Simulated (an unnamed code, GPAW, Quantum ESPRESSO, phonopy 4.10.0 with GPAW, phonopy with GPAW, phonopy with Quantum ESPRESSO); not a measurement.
# BiAs (Fm-3m): frozen phonons in the unit cell, part 2 of 2

Is this structure of BiAs (Fm-3m) stable at the zone centre, and do the programs agree?

Quantum ESPRESSO 7.5; DFT LDA, scalar-relativistic, plane waves, JTH PAW pseudopotentials (first level; the others are named where they enter).

So far. Step 6 (Relaxing the cell, GPAW LDA): Little changed from the start: no atom moved by 0.005 Å and no cell edge by 0.1 %. Step 7 (Forces on displaced atoms, GPAW LDA (own cell)): The largest force component is 0.020 eV/Å.

The structure was built from a prototype and need not be the compound's stable phase.

## Step 8: From forces to phonons, GPAW LDA (own cell)

Level of this step: DFT LDA, scalar-relativistic, plane waves, GPAW PAW setups (phonopy 4.10.0 with GPAW).

phonons.py reads:

```python
import numpy as np
import phonopy

ph = phonopy.load('phonopy_disp.yaml', produce_fc=False, is_nac=False)
f = np.load('forces.npy')
ph.forces = f - f.mean(axis=1, keepdims=True)
ph.produce_force_constants()
ph.symmetrize_force_constants()
ph.run_qpoints([[0, 0, 0]])
print('THz', np.round(ph.qpoints.frequencies[0], 3))
ph.set_irreps([0, 0, 0], degeneracy_tolerance=0.05)
ph.show_irreps()
```

The run is started by

```bash
$ python phonons.py
```

Log:

```text
THz [-3.515 -3.515 -3.515 -0.    -0.    -0.   ]

-------------------------------
  Irreducible representations
-------------------------------
q-point: [0. 0. 0.]
Point group: m-3m
Point group at q-point: m-3m

Original rotation matrices:

     1         2         3         4         5         6
 --------  --------  --------  --------  --------  --------
  1  0  0  -1  0  0   1  1  1  -1 -1 -1   0  1  0   0 -1  0
  0  1  0   0 -1  0   0  0 -1   0  0  1   1  0  0  -1  0  0
  0  0  1   0  0 -1  -1  0  0   1  0  0  -1 -1 -1   1  1  1

     7         8         9        10        11        12
 --------  --------  --------  --------  --------  --------
  0  0 -1   0  0  1  -1 -1 -1   1  1  1   0 -1  0   0  1  0
  1  1  1  -1 -1 -1   0  0  1   0  0 -1  -1  0  0   1  0  0
  0 -1  0   0  1  0   0  1  0   0 -1  0   0  0 -1   0  0  1

    13        14        15        16        17        18
 --------  --------  --------  --------  --------  --------
  0  0  1   0  0 -1  -1  0  0   1  0  0   0  0  1   0  0 -1
 -1 -1 -1   1  1  1   0 -1  0   0  1  0   1  0  0  -1  0  0
  1  0  0  -1  0  0   1  1  1  -1 -1 -1   0  1  0   0 -1  0

    19        20        21        22        23        24
 --------  --------  --------  --------  --------  --------
 -1  0  0   1  0  0  -1 -1 -1   1  1  1   0 -1  0   0  1  0
  1  1  1  -1 -1 -1   0  1  0   0 -1  0   0  0 -1   0  0  1
  0  0 -1   0  0  1   1  0  0  -1  0  0   1  1  1  -1 -1 -1

    25        26        27        28        29        30
 --------  --------  --------  --------  --------  --------
  0  1  0   0 -1  0   0  0 -1   0  0  1   1  0  0  -1  0  0
 -1 -1 -1   1  1  1   0 -1  0   0  1  0   0  0  1   0  0 -1
  0  0  1   0  0 -1  -1  0  0   1  0  0  -1 -1 -1   1  1  1

    31        32        33        34        35        36
 --------  --------  --------  --------  --------  --------
  1  1  1  -1 -1 -1   0  1  0   0 -1  0   0  0 -1   0  0  1
[...]
37        38        39        40        41        42
 --------  --------  --------  --------  --------  --------
[...]
43        44        45        46        47        48
 --------  --------  --------  --------  --------  --------
[...]
Transformation matrix:

 0.000  0.500  0.500
 0.500  0.000  0.500
 0.500  0.500  0.000

Rotation matrices after transformation matrix:

     E         i        C4        S4       C4^2       sgh
 --------  --------  --------  --------  --------  --------
[...]
C4        S4       C4^2       sgh       C2        sgd
 --------  --------  --------  --------  --------  --------
[...]
C4^2       sgh       C2        sgd       C3        S6
 --------  --------  --------  --------  --------  --------
[...]
C2        sgd       C3        S6        C4        S4
 --------  --------  --------  --------  --------  --------
[...]
C3        S6        C2        sgd       C3        S6
 --------  --------  --------  --------  --------  --------
[...]
C4        S4        C3        S6        C4        S4
 --------  --------  --------  --------  --------  --------
[...]
0  1  0   0 -1  0   0  0  1   0  0 -1   0  0  1   0  0 -1
  1  0  0  -1  0  0   1  0  0  -1  0  0   0 -1  0   0  1  0

    C3        S6        C2        sgd       C3        S6
 --------  --------  --------  --------  --------  --------
  0 -1  0   0  1  0  -1  0  0   1  0  0   0 -1  0   0  1  0
  0  0  1   0  0 -1   0  0  1   0  0 -1   0  0 -1   0  0  1
 -1  0  0   1  0  0   0  1  0   0 -1  0   1  0  0  -1  0  0

    C2        sgd       C3        S6        C4        S4
 --------  --------  --------  --------  --------  --------
 -1  0  0   1  0  0   0  1  0   0 -1  0   1  0  0  -1  0  0
  0  0 -1   0  0  1   0  0 -1   0  0  1   0  0 -1   0  0  1
  0 -1  0   0  1  0  -1  0  0   1  0  0   0  1  0   0 -1  0

Character table:

  1 (  -3.515): T1u
    ( 3,   0.0) ( 3, 180.0) ( 1,   0.0) ( 1, 180.0) ( 1, 180.0) ( 1,   0.0)
    ( 1,   0.0) ( 1, 180.0) ( 1, 180.0) ( 1,   0.0) ( 1, 180.0) ( 1,   0.0)
    ( 1, 180.0) ( 1,   0.0) ( 1, 180.0) ( 1,   0.0) ( 0,   0.0) ( 0,   0.0)
    ( 1, 180.0) ( 1,   0.0) ( 0,   0.0) ( 0,   0.0) ( 1,   0.0) ( 1, 180.0)
    ( 0,   0.0) ( 0,   0.0) ( 1, 180.0) ( 1,   0.0) ( 0,   0.0) ( 0,   0.0)
    ( 1,   0.0) ( 1, 180.0) ( 0,   0.0) ( 0,   0.0) ( 1,   0.0) ( 1, 180.0)
    ( 0,   0.0) ( 0,   0.0) ( 1, 180.0) ( 1,   0.0) ( 0,   0.0) ( 0,   0.0)
    ( 1, 180.0) ( 1,   0.0) ( 0,   0.0) ( 0,   0.0) ( 1,   0.0) ( 1, 180.0)

  4 (  -0.000): T1u
    ( 3,   0.0) ( 3, 180.0) ( 1,   0.0) ( 1, 180.0) ( 1, 180.0) ( 1,   0.0)
    ( 1,   0.0) ( 1, 180.0) ( 1, 180.0) ( 1,   0.0) ( 1, 180.0) ( 1,   0.0)
    ( 1, 180.0) ( 1,   0.0) ( 1, 180.0) ( 1,   0.0) ( 0,   0.0) ( 0,   0.0)
    ( 1, 180.0) ( 1,   0.0) ( 0,   0.0) ( 0,   0.0) ( 1,   0.0) ( 1, 180.0)
    ( 0,   0.0) ( 0,   0.0) ( 1, 180.0) ( 1,   0.0) ( 0,   0.0) ( 0,   0.0)
    ( 1,   0.0) ( 1, 180.0) ( 0,   0.0) ( 0,   0.0) ( 1,   0.0) ( 1, 180.0)
    ( 0,   0.0) ( 0,   0.0) ( 1, 180.0) ( 1,   0.0) ( 0,   0.0) ( 0,   0.0)
    ( 1, 180.0) ( 1,   0.0) ( 0,   0.0) ( 0,   0.0) ( 1,   0.0) ( 1, 180.0)
```

Numbers from this step:

```
highest optical zone-centre mode (no LO-TO term) : -117.2 cm⁻¹
lowest optical zone-centre mode                  : -117.2 cm⁻¹
```

No LO-TO term; unit eigenvectors of the mass-weighted matrix. The modes at Γ (shares of kinetic energy by element, %) (negative means imaginary):

```
mode  frequency (cm⁻¹)  symmetry  Bi %  As %
   1            -117.2       T1u    26    74
   2            -117.2       T1u    26    74
   3            -117.2       T1u    26    74
   4               0.0       T1u    74    26
   5               0.0       T1u    74    26
   6               0.0       T1u    74    26
```

The highest optical mode goes from 116.5i cm⁻¹ in the first level to 117.2i cm⁻¹, in a cell 0.1 % larger.

## Step 9: The two compared: Quantum ESPRESSO LDA JTH PAW 40 (own cell) and GPAW LDA 500 (own cell)

Modes are matched by rank at each shared wavevector, so modes of unlike symmetry can be paired where their order differs.

Worked out from the results:

```
root-mean-square difference : 0.76 cm⁻¹
largest difference          : 0.76 cm⁻¹
```

Mode numbers are those of the first run; the acoustic modes at Γ are left out. Frequencies side by side, by row:

```
q (reciprocal lattice)  mode  Quantum ESPRESSO LDA JTH PAW 40 (own cell) (cm⁻¹)  GPAW LDA 500 (own cell) (cm⁻¹)
                 0 0 0     1                                             -116.5                          -117.2
                 0 0 0     2                                             -116.5                          -117.2
                 0 0 0     3                                             -116.5                          -117.2
```

The largest difference on the solved modes is 0.76 cm⁻¹, 0.65 % of the first level's largest frequency in size.

## Step 10: The ladder

Results are set side by side.

Optical modes at the zone centre, no LO-TO term. Levels:

```
                                     level  volume (Å³/atom)  highest (cm⁻¹)  median (cm⁻¹)  lowest optical (cm⁻¹)  imaginary modes
Quantum ESPRESSO LDA JTH PAW 40 (own cell)             25.59          -116.5         -116.5                 -116.5                3
                   GPAW LDA 500 (own cell)             25.61          -117.2         -117.2                 -117.2                3
```

The highest mode spans -117.2 to -116.5 cm⁻¹ over the rows.

## Step 11: Summary of results

```yaml
space_group_after_relaxation: Fm-3m
highest_and_lowest_optical_mode_quantum_espresso_lda_jth_paw_40_own_cell: -116 and -116 cm⁻¹
highest_and_lowest_optical_mode_gpaw_lda_500_own_cell: -117 and -117 cm⁻¹
highest_optical_zone_centre_mode_no_lo_to_term_first_level: -116.5 cm⁻¹
```

**Reading.** With Quantum ESPRESSO LDA the optical modes of BiAs at the zone centre lie at 116i cm⁻¹, so the structure is a saddle point at this level. Each in its own relaxed cell, GPAW LDA 500 misses Quantum ESPRESSO LDA JTH PAW 40 by 0.65 % of its largest frequency in size (root mean square). Imaginary modes count as negative numbers here; near zero a small change of the force constants moves a frequency far, so these shares overstate differences in soft modes and another measure could rank the levels otherwise. Where modes are paired by rank, a crossing of modes can hide larger changes than these shares show. Every level has imaginary modes at the zone centre, so this structure is a saddle point. These are harmonic frequencies at zero temperature: anharmonic shifts and linewidths and thermal expansion are left out. Spin-orbit coupling is left out, which can matter for the heavy elements here. The functional closes or nearly closes the gap here, so the crystal was run with smearing as for a metal, whatever it is in nature. The structure is a hypothetical one, built on a prototype. The electrons are smeared by 0.1 eV in the forces, which acts like an electron temperature; in a metal or semimetal, modes can move by several per cent with it and with the k mesh.

Measured cost of this study's runs, whether or not they are used above (LDA, BiAs, 2 atoms), on shared hosts:

| program | run | k-mesh | cutoff | supercell | hardware | wall time |
| --- | --- | --- | --- | --- | --- | --- |
| unnamed code | SCF | 6×6×6 | 420 eV | – | 2 threads of Arm Neoverse V1 | 0.67 s |

[Host names and launcher messages were left out of these logs when they were recorded.]

[Logs are printed without paths, hosts, clocks, repeated set-up lines and the standing remarks that a program may print on its own settings, such as how far it seeks lower states.]

[Hosts, paths, dates, database ids (printed as entryN), source tags and the programs' standing remarks are cut or masked in the printed files.]
